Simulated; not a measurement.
## 1 ML Cr on Pd(111), hcp site, 3 substrate layers: which magnetic order is lowest

Wanted: the moments of 1 ML Cr on Pd(111), hcp site, 3 substrate layers and the energy of each order that was tried.

Method: LDA; plane-wave spin-polarised DFT, collinear, PAW, self-consistent single point; PAW set soft_1.

In doubt: couplings from runs with rigid moments are approximate, which bears on exchange couplings and what follows from them.

**1. The structure**

The cell holds 4 atoms: 3 Pd and 1 Cr. Cell: a = 2.753 Å, b = 2.753 Å, c = 20.624 Å, α = 90.0°, β = 90.0°, γ = 120.0°. pseudomorphic film on a typed substrate lattice, hard-sphere layer spacings, unrelaxed, 14 A of vacuum. Vacuum lies along c.

**2. Run 1 (ferro +)**

The density is converged from the given moments; the state reached depends on that start.

All moments start parallel, the simplest order.

Contents of input.yaml:

```yaml
crystal:
  lattice:
    - [2.752767, 0.0, 0.0]
    - [-1.376383, 2.383966, 0.0]
    - [0.0, 0.0, 20.623738]
  atoms:
    - { symbol: Pd, position: [0.0, 0.0, 0.339415] }
    - { symbol: Pd, position: [0.666667, 0.333333, 0.448397] }
    - { symbol: Pd, position: [0.333333, 0.666667, 0.55738] }
    - { symbol: Cr, position: [0.666667, 0.333333, 0.660585], spin: 2.5 }
magnetization:
  spin_polarized: true
kpoints:
  mp_grid: { grid: [14, 14, 1] }
hamiltonian:
  xc: lda
  pseudopotentials: { kind: paw, paw: { folder: soft_1 }, xc_functional: pbe }
scf:
  occupations: { method: fermi_dirac, width: 0.15 }
checkpoint:
  write: ground.run
  compress: false
  write_wavefunctions: false
  write_every: 100000
```

Run with:

```bash
> dft run input.yaml --threads 4 --pin off --max-ram 8192MiB --backend cpu --events-out ev --progress --plain --runs-dir out
```

Numbers of over 12 decimals in the logs are rounded to 6 here.

Output:

```text
Warning: the atoms were moved onto the symmetric positions of the space group found under crystal.symmetry.tolerance 1.0e-5 (fractional; no operation is sought that the atoms, as they stand in a round, miss by more than twice it, and no atom is moved by as much as it), and the run uses the moved positions. Before a round's move an operation carried an atom to 3.44e-6 Å from where it should land, the largest such dist [...]
band count auto-derived: 44 (N_el = 68.0; filled up to band 34; 43 by the electrons, moments and atoms)
Engine: dft, x86_64-unknown-linux-gnu
Pseudopotentials: kind: paw
Pseudopotential: Pd, paw, valence charge 18, recommended cutoff 420 eV (normal), soft_1/Pd.paw
Pseudopotential: Cr, paw, valence charge 14, recommended cutoff 420 eV (normal), soft_1/Cr.paw
Functional definition: SPW92
  exchange = slater_x
  correlation = pw_c
Crystal: 4 atoms, lattice volume = 135.343 Å³
Basis set: ecut = 420 eV, 2643 PW (Γ)
Bands: 44, of which v1, the nominal top of the filled ones, is band 34 counted from 1 (33 counted from 0)
Symmetry: 6 space group operations
Space group: P3m1 (ITA 156), of the structure as read, at distance tolerance 5.1e-5 Å
Magnetic group: BNS 156.49 (UNI 1279), of the structure as read, at distance tolerance 5.1e-5 Å
k-points: 24 of 196 (time reversal used)
Non-local potential: Pd, projectors of the file, l = 0: 2, l = 1: 2, l = 2: 2, l = 3: 1
Non-local potential: Cr, projectors of the file, l = 0: 3, l = 1: 2, l = 2: 3, l = 3: 1
PAW form: soft (Blöchl's): semilocal exchange-correlation on the pseudo side does not see the compensation charge
PAW frozen core: Pd, regenerated for the run's functional, and the local potential with it (the file was generated under x = pbe(κ = 0.804, μ = 0.219515), c = pbe(β = 0.066725))
PAW frozen core: Cr, regenerated for the run's functional, and the local potential with it (the file was generated under x = pbe(κ = 0.804, μ = 0.219515), c = pbe(β = 0.066725))
PAW one-centre angular grid: Pd, 590 points (default); XC on 64 Gauss nodes
PAW one-centre angular grid: Cr, 590 points (default); XC on 64 Gauss nodes
Initial density: superposition of atomic densities (neutral atoms: chi_scale 0, normalization atom)
Starting moments: Σ|m| = 2.5 μB on 1 of 4 sites
Initial wavefunctions: pseudopotential atomic-orbital guess
Functional: x = slater, c = lda
SCF iter   1: F=—  HF=-23862.682698 eV  |F-HF|=—  |Δ(HF+E_count)|=         —  Δρ=8.54e-2 (↑8.54e-2 ↓8.41e-2)  dr2=1.11e2  dr2_m=2.28e0  M=0.590 μB ∫|m|=0.659 μB  β_m=0.30  ethr=3.10e-3  ⟨swp⟩=8.5  Hψ=9064  notcnv=0
Mixer restart at iter 1: flushing history
preconditioner: auto → LDOS  [metal: Δε(μ)=0.008 eV  Ē_g=6.116 eV  σ=0.150 eV  W_gap=0.01  n_scr=14 (ndim 8)  ℏωp=19.2 eV  f_vac=0.517  D(μ)=6.99/eV (n_scr^D=86)]
spin=Collinear: LDOS preconditioning applied to the charge; magnetization (m = ρ↑ − ρ↓) channel mixes plain (no charge-response kernel on spin).
SCF iter   2: F=—  HF=-23855.734229 eV  |F-HF|=—  |Δ(HF+E_count)|=    6.95e0  Δρ=4.35e-2 (↑3.35e-2 ↓4.35e-2)  dr2=2.93e1  dr2_m=6.43e-1  M=0.818 μB ∫|m|=0.938 μB  β_m=0.39  ethr=3.10e-3  ⟨swp⟩=2.4  Hψ=4729  notcnv=0  defer=16
SCF iter   3: F=—  HF=-23854.381485 eV  |F-HF|=—  |Δ(HF+E_count)|=    1.35e0  Δρ=1.13e-2 (↑7.97e-3 ↓1.13e-2)  dr2=7.12e-1  dr2_m=4.15e-2  M=1.027 μB ∫|m|=1.131 μB  β_m=0.44  ethr=3.10e-3  ⟨swp⟩=2.5  Hψ=3778  notcnv=0  defer=21
SCF iter   4: F=—  HF=-23854.360598 eV  |F-HF|=—  |Δ(HF+E_count)|=   2.09e-2  Δρ=9.22e-3 (↑9.22e-3 ↓8.30e-3)  dr2=2.72e-1  dr2_m=8.12e-2  M=0.816 μB ∫|m|=0.908 μB  β_m=0.72  ethr=1.05e-3  ⟨swp⟩=2.1  Hψ=2530  notcnv=0  defer=28
SCF iter   5: F=—  HF=-23854.343201 eV  |F-HF|=—  |Δ(HF+E_count)|=   1.74e-2  Δρ=2.04e-3 (↑1.46e-3 ↓2.04e-3)  dr2=5.46e-2  dr2_m=1.53e-3  M=0.707 μB ∫|m|=0.784 μB  β_m=0.73  ethr=4.00e-4  ⟨swp⟩=2.0  Hψ=2740  notcnv=0  defer=29
SCF iter   6: F=—  HF=-23854.341937 eV  |F-HF|=—  |Δ(HF+E_count)|=   1.26e-3  Δρ=2.56e-3 (↑2.56e-3 ↓1.77e-3)  dr2=7.39e-3  dr2_m=5.20e-3  M=0.540 μB ∫|m|=0.603 μB  β_m=0.73  ethr=8.03e-5  ⟨swp⟩=2.0  Hψ=3305  notcnv=0  defer=31
SCF iter   7: F=—  HF=-23854.341661 eV  |F-HF|=—  |Δ(HF+E_count)|=   2.77e-4  Δρ=2.13e-3 (↑2.13e-3 ↓2.02e-3)  dr2=3.46e-3  dr2_m=5.11e-3  M=0.486 μB ∫|m|=0.540 μB  β_m=0.70  ethr=1.09e-5  ⟨swp⟩=2.1  Hψ=3165  notcnv=0  defer=31
SCF iter   8: F=—  HF=-23854.341685 eV  |F-HF|=—  |Δ(HF+E_count)|=   2.45e-5  Δρ=1.66e-3 (↑1.59e-3 ↓1.66e-3)  dr2=4.98e-3  dr2_m=3.11e-3  M=0.388 μB ∫|m|=0.430 μB  β_m=0.75  ethr=5.10e-6  ⟨swp⟩=2.6  Hψ=3589  notcnv=0  defer=31
SCF iter   9: F=—  HF=-23854.341968 eV  |F-HF|=—  |Δ(HF+E_count)|=   2.82e-4  Δρ=1.52e-3 (↑1.52e-3 ↓9.31e-4)  dr2=1.07e-3  dr2_m=1.79e-3  M=0.248 μB ∫|m|=0.273 μB  β_m=0.92  ethr=5.10e-6  ⟨swp⟩=2.0  Hψ=3011  notcnv=0  defer=32
[...]
SCF iter  18: F=—  HF=-23854.341888 eV  |F-HF|=—  |Δ(HF+E_count)|=   1.29e-8  Δρ=5.57e-6 (↑5.57e-6 ↓4.35e-6)  dr2=1.86e-8  dr2_m=2.90e-8  M=-0.001 μB ∫|m|=0.002 μB  β_m=0.56  ethr=1.17e-10  ⟨swp⟩=3.0  Hψ=3907  notcnv=0  defer=32
SCF iter  19: F=—  HF=-23854.341888 eV  |F-HF|=—  |Δ(HF+E_count)|=   5.34e-9  Δρ=2.07e-6 (↑1.72e-6 ↓2.07e-6)  dr2=1.74e-9  dr2_m=4.20e-9  M=-0.000 μB ∫|m|=0.001 μB  β_m=0.75  ethr=2.74e-11  ⟨swp⟩=2.7  Hψ=3645  notcnv=0  defer=32
SCF iter  20: F=—  HF=-23854.341888 eV  |F-HF|=—  |Δ(HF+E_count)|=   1.50e-9  Δρ=1.54e-6 (↑1.48e-6 ↓1.54e-6)  dr2=1.15e-9  dr2_m=2.71e-9  M=0.000 μB ∫|m|=0.000 μB  β_m=0.73  ethr=2.56e-12  ⟨swp⟩=3.6  Hψ=4801  notcnv=0  defer=32
SCF iter  21: F=—  HF=-23854.341888 eV  |F-HF|=—  |Δ(HF+E_count)|=  5.06e-10  Δρ=8.06e-7 (↑8.06e-7 ↓5.82e-7)  dr2=3.17e-10  dr2_m=5.45e-10  M=0.000 μB ∫|m|=0.000 μB  β_m=0.87  ethr=1.69e-12  ⟨swp⟩=2.6  Hψ=3735  notcnv=0  defer=32
SCF iter  22: F=-23854.341888 eV  HF=-23854.341888 eV  |F-HF|=5.82e-10  |Δ(HF+E_count)|=  1.42e-10  Δρ=3.67e-7 (↑2.20e-7 ↓3.67e-7)  dr2=5.80e-10  dr2_m=3.11e-11  M=-0.000 μB ∫|m|=0.000 μB  ethr=1.00e-12  ⟨swp⟩=1.0  Hψ=6470  notcnv=0
SCF 1 converged in 22 iterations: F = -23854.341888 eV  dr2 = 5.80e-10
  greatest PAW one-centre occupation: 1.001 electrons in one spin orbital (limit 2), on the Cr atom at site 3 (counted from 0), in its partial waves of l = 0
Initial density: read from a saved state, or passed on in memory by an earlier SCF of this step, an earlier step, the calling program or the single point that the run made first
Starting moments: Σ|m| = 2.5 μB on 1 of 4 sites; this step starts from the density that it was given
Initial wavefunctions: those read from a saved state, or passed on in memory by an earlier step or the calling program
iter 1 solved again at ethr=1.00e-12 eV; its pass at ethr=1.47e-6 eV (dr2=5.74e-10 eV) is discarded
SCF iter   1: F=—  HF=-23854.341888 eV  |F-HF|=—  |Δ(HF+E_count)|=         —  Δρ=3.66e-7 (↑2.17e-7 ↓3.66e-7)  dr2=5.74e-10  dr2_m=3.14e-11  M=-0.000 μB ∫|m|=0.000 μB  ethr=1.00e-12  ⟨swp⟩=1.0  Hψ=9928  notcnv=0
preconditioner: auto → LDOS  [metal: Δε(μ)=0.070 eV  Ē_g=6.659 eV  σ=0.150 eV  W_gap=0.12  n_scr=14 (ndim 8)  ℏωp=19.2 eV  f_vac=0.514  D(μ)=6.73/eV (n_scr^D=72)]
spin=Collinear: LDOS preconditioning applied to the charge; magnetization (m = ρ↑ − ρ↓) channel mixes plain (no charge-response kernel on spin).
SCF iter   2: F=—  HF=-23867.594094 eV  |F-HF|=—  |Δ(HF+E_count)|=    1.33e1  Δρ=1.62e-1 (↑8.87e-2 ↓1.62e-1)  dr2=1.20e3  dr2_m=3.38e0  M=1.330 μB ∫|m|=1.531 μB  ethr=1.47e-6  ⟨swp⟩=1.1  Hψ=13950  notcnv=0
SCF iter   3: F=—  HF=-23855.072495 eV  |F-HF|=—  |Δ(HF+E_count)|=    1.25e1  Δρ=3.53e-2 (↑3.53e-2 ↓2.62e-2)  dr2=1.93e1  dr2_m=6.53e-1  M=2.584 μB ∫|m|=2.887 μB  ethr=4.30e-6  ⟨swp⟩=1.0  Hψ=11770  notcnv=0
SCF iter   4: F=—  HF=-23854.336322 eV  |F-HF|=—  |Δ(HF+E_count)|=   7.36e-1  Δρ=4.44e-3 (↑4.44e-3 ↓2.83e-3)  dr2=7.01e-1  dr2_m=1.86e-3  M=2.473 μB ∫|m|=2.631 μB  ethr=4.73e-6  ⟨swp⟩=1.0  Hψ=7039  notcnv=0
an SCF towards Hund's moment on open shells that bore less, with the run's symmetry operations kept, reached no lower state that the run goes on to. This is no proof of a minimum
WARN: the starting moments were not kept: the SCF closed with an absolute magnetisation of 5.0e-5 μB, where they sum to 2.5 μB in size (1 site). That is at most 0.1 of that sum. Measured as dr2_m measures the in/out step, that magnetisation stands 1.1e-9 eV from none, at or under the dr2_threshold of 1.0e-7 eV: it is no larger than a step whose dr2_m would equal this threshold. The system may hold no moment; this SCF [...]
SCF converged after 22 iterations
Magnetization: -0.0000 μB (34.0000 up, 34.0000 down)
Absolute magnetization: 0.0001 μB (∫|ρ↑−ρ↓|, with the PAW one-centre terms)
Spin contamination: 0.0000 ħ² per cell (⟨S²⟩ above its minimum at these occupations)
Per-site moments (μB) at R_I (Å): [(7.20321244249947e-6, 1.135513), (5.57695669010201e-6, 1.135513), (2.6650151234375846e-7, 1.095753), (-3.172681457178589e-5, 1.095753)]
Free energy (F): -23854.341888 eV
Harris-Foulkes:  -23854.341888 eV  (|F-HF|=5.82e-10)
Internal energy: -23853.839012 eV  (E = F + TS)
E sigma→0 (E₀):  -23854.090450 eV
Entropy (-TS):   -0.502876 eV (-125.719 meV/atom)
Fermi energy:    4.898102 eV
--- Per-component energies (eV) ---
  E_band       = -1555.656293
  E_kinetic    = 1641.261683
  E_local      = -83374.209728  (includes V_loc(G=0)·N_el)
  E_nonlocal   = 1176.934825
  E_hartree    = 40611.936187
  E_xc         = -524.171026
  E_vxc        = -666.532861  (∫ρ·V_xc dr)
  E_paw        = -12213.286958  (= ΣΔE_a)
  E_vpaw       = -1556.985537  (= ΣTr[D̂ρ^β])
  E_aug_tail   = 0.001454  (compensation charges beyond the density's cutoff)
  E_ewald      = 28825.287223
  E_core_change = 2.407328  (= ΣΔE_core)
  E_smearing   = -0.502876  (= −TS)
  E_closure    = -0.000000  (closes the sum)
  Σ components = -23854.341888   (vs F -23854.341888, Δ=0.00e0)
```

Wall time 24 s (4 threads of Intel Xeon Platinum 8375C at 2.90GHz (Ice Lake), shared host); peak memory 0.96 GiB.

The site moment vanishes on all atoms.

The run ends non-magnetic by the rule used here (no moment over 0.15 μB; the largest is 0.000).

**3. Run 2 (antiferro q=(0,1/2,0) +−)**

Wavevectors q are in fractions of the reciprocal vectors of the first cell as typed.

Now an order with opposed moments, at the same cutoff and smearing.

This order needs a doubled cell of 8 atoms.

input.yaml, the sections that differ from step 2:

```yaml
crystal:
  lattice:
    - [2.752767, 0.0, 0.0]
    - [-2.752766, 4.767932, 0.0]
    - [0.0, 0.0, 20.623738]
  atoms:
    - { symbol: Pd, position: [0.0, 0.0, 0.339415] }
    - { symbol: Pd, position: [0.0, 0.5, 0.339415] }
    - { symbol: Pd, position: [0.666667, 0.1666665, 0.448397] }
    - { symbol: Pd, position: [0.666667, 0.6666665, 0.448397] }
    - { symbol: Pd, position: [0.333333, 0.3333335, 0.55738] }
    - { symbol: Pd, position: [0.333333, 0.8333335, 0.55738] }
    - { symbol: Cr, position: [0.666667, 0.1666665, 0.660585], spin: 2.5 }
    - { symbol: Cr, position: [0.666667, 0.6666665, 0.660585], spin: -2.5 }
kpoints:
  mp_grid: { grid: [14, 7, 1] }
# magnetization, hamiltonian, scf, checkpoint: as in step 2
```

Output:

```text
[...]
Crystal: 8 atoms, lattice volume = 270.687 Å³
Basis set: ecut = 420 eV, 5279 PW (Γ)
Bands: 87, of which v1, the nominal top of the filled ones, is band 68 counted from 1 (67 counted from 0)
Symmetry: 2 space group operations
[...]
k-points: 32 of 98 (time reversal used)
[...]
Starting moments: Σ|m| = 5 μB on 2 of 8 sites
Starting magnetic order: antiferromagnet; a translation exchanges its spin sublattices: spin-degenerate at every k-point
[...]
SCF iter   1: F=—  HF=-47725.202720 eV  |F-HF|=—  |Δ(HF+E_count)|=         —  Δρ=8.01e-2 (↑8.01e-2 ↓8.01e-2)  dr2=2.21e2  dr2_m=2.72e0  M=0.000 μB ∫|m|=2.097 μB  β_m=0.30  ethr=3.10e-3  ⟨swp⟩=7.1  Hψ=11217  notcnv=0  defer=26
[...]
SCF iter  15: F=-47709.353384 eV  HF=-47709.353384 eV  |F-HF|=2.76e-10  |Δ(HF+E_count)|=   2.67e-7  Δρ=9.30e-8 (↑9.30e-8 ↓9.25e-8)  dr2=1.03e-10  dr2_m=9.60e-12  M=0.000 μB ∫|m|=6.600 μB  ethr=3.24e-12  ⟨swp⟩=1.0  Hψ=5938  notcnv=0
SCF 1 converged in 15 iterations: F = -47709.353384 eV  dr2 = 1.03e-10
[...]
the translation (0, 0.5, 0) carries every atom to within crystal.symmetry.tolerance of an atom of its element with the starting moment reversed, but both spin channels are solved: the run starts from a saved state that isn't shown to keep it, or this solve from the single point that its walk made first
[...]
SCF iter   4: F=—  HF=-47709.353426 eV  |F-HF|=—  |Δ(HF+E_count)|=   2.86e-2  Δρ=2.24e-4 (↑1.62e-4 ↓2.24e-4)  dr2=2.61e-3  dr2_m=1.12e-5  M=0.002 μB ∫|m|=6.595 μB  ethr=7.35e-7  ⟨swp⟩=1.1  Hψ=15147  notcnv=0
an SCF towards the filling of the open d shells in which the orbitals that avoid the neighbouring atoms hold both spins ahead of the others, with the run's symmetry operations kept and the antiferromagnet's anti-translation given up, reached no lower state that the run goes on to. This is no proof of a minimum
SCF converged after 15 iterations
an eigenvalue changed by more than its tolerance at an iteration that met the thresholds in force, so the SCF went on 1 time: the last check found none over its tolerance
Magnetization: 0.0000 μB (68.0000 up, 68.0000 down)
Absolute magnetization: 6.6217 μB (∫|ρ↑−ρ↓|, with the PAW one-centre terms)
[...]
Per-site moments (μB) at R_I (Å): [(0.00124197, 1.135513), (-0.00124197, 1.135513), (0.012461, 1.135513), (-0.012461, 1.135513), (0.012012, 1.095753), (-0.012012, 1.095753), (2.900763, 1.095753), (-2.900763, 1.095753)]
Free energy (F): -47709.353384 eV
[...]
Internal energy: -47708.501747 eV  (E = F + TS)
E sigma→0 (E₀):  -47708.927565 eV
Entropy (-TS):   -0.851637 eV (-106.455 meV/atom)
Fermi energy:    4.979317 eV
[...]
```

It took 2 min on 4 threads; peak memory 3.5 GiB.

Site moment by atom:

```csv
atom,site moment (μB)
Pd1,0.00
Pd2,0.00
Pd3,0.01
Pd4,-0.01
Pd5,0.01
Pd6,-0.01
Cr7,2.90
Cr8,-2.90
```

The run ends antiferromagnetic, with moments up to 2.90 μB, 83.7 meV an atom below the first run in free energy.

**4. Energies of the orders**

Lowest of the starts tried; no proof of the ground state; «order kept» is no where a typed moment turned over or fell under 0.15 μB. Ranking, by row:

```csv
typed order,final state,order kept,energy over the lowest (meV an atom),energy (meV a magnetic atom),largest moment (μB),net moment (μB a cell),atoms
"antiferro q=(0,1/2,0) +-",antiferromagnetic,yes,0,0,2.901,0,8
ferro +,non-magnetic,no,83.7,334.8,0,0,4
```

**5. Summary of results**

```json
{"lowest state found": "antiferromagnetic (typed antiferro q=(0,1/2,0) +−)", "largest site moment in that state": "2.90 μB", "net moment a cell in that state": "0 μB", "next state": "non-magnetic, 335 meV a magnetic atom higher"}
```

**Reading.** Of the runs that finished, the antiferromagnetic state from the start «antiferro q=(0,1/2,0) +−» lies lowest, with moments up to 2.90 μB, 335 meV a magnetic atom below the next, a non-magnetic state. That difference is the free energy gained by forming the moments at this smearing; at zero width it is larger. 1 of 2 starts lost or turned typed moments, so their energies belong to the state reached, not the one typed. A coupling run on the lowest state with moments reads a negative rotation (-46 meV a cell at q = (0.27, -0.27, 0.00) of its cell, a point of a coarse mesh), so another order, collinear or not, may lie lower; for orders in the ranking the self-consistent energies outweigh this reading.

What this leaves open: Only free energies at a smearing of 0.15 eV are compared; with states at the Fermi level the differences shift at zero width. Only the starts of this study were tried; further patterns, canted and longer-period orders are not in the ranking.

[Logs and program files are shortened in this print: banners, set-up blocks, solver, clock and traceback lines can be left out without a mark of their own.]

[Logs are printed without paths, hosts, clocks, repeated set-up lines and the standing remarks that a program may print on its own settings, such as how far it seeks lower states.]

[Hosts, paths, dates, database ids (printed as entryN), source tags and the programs' standing remarks are cut or masked in the printed files.]

[Where a cell is said to come from a database of computed structures, the database is the Materials Project.]
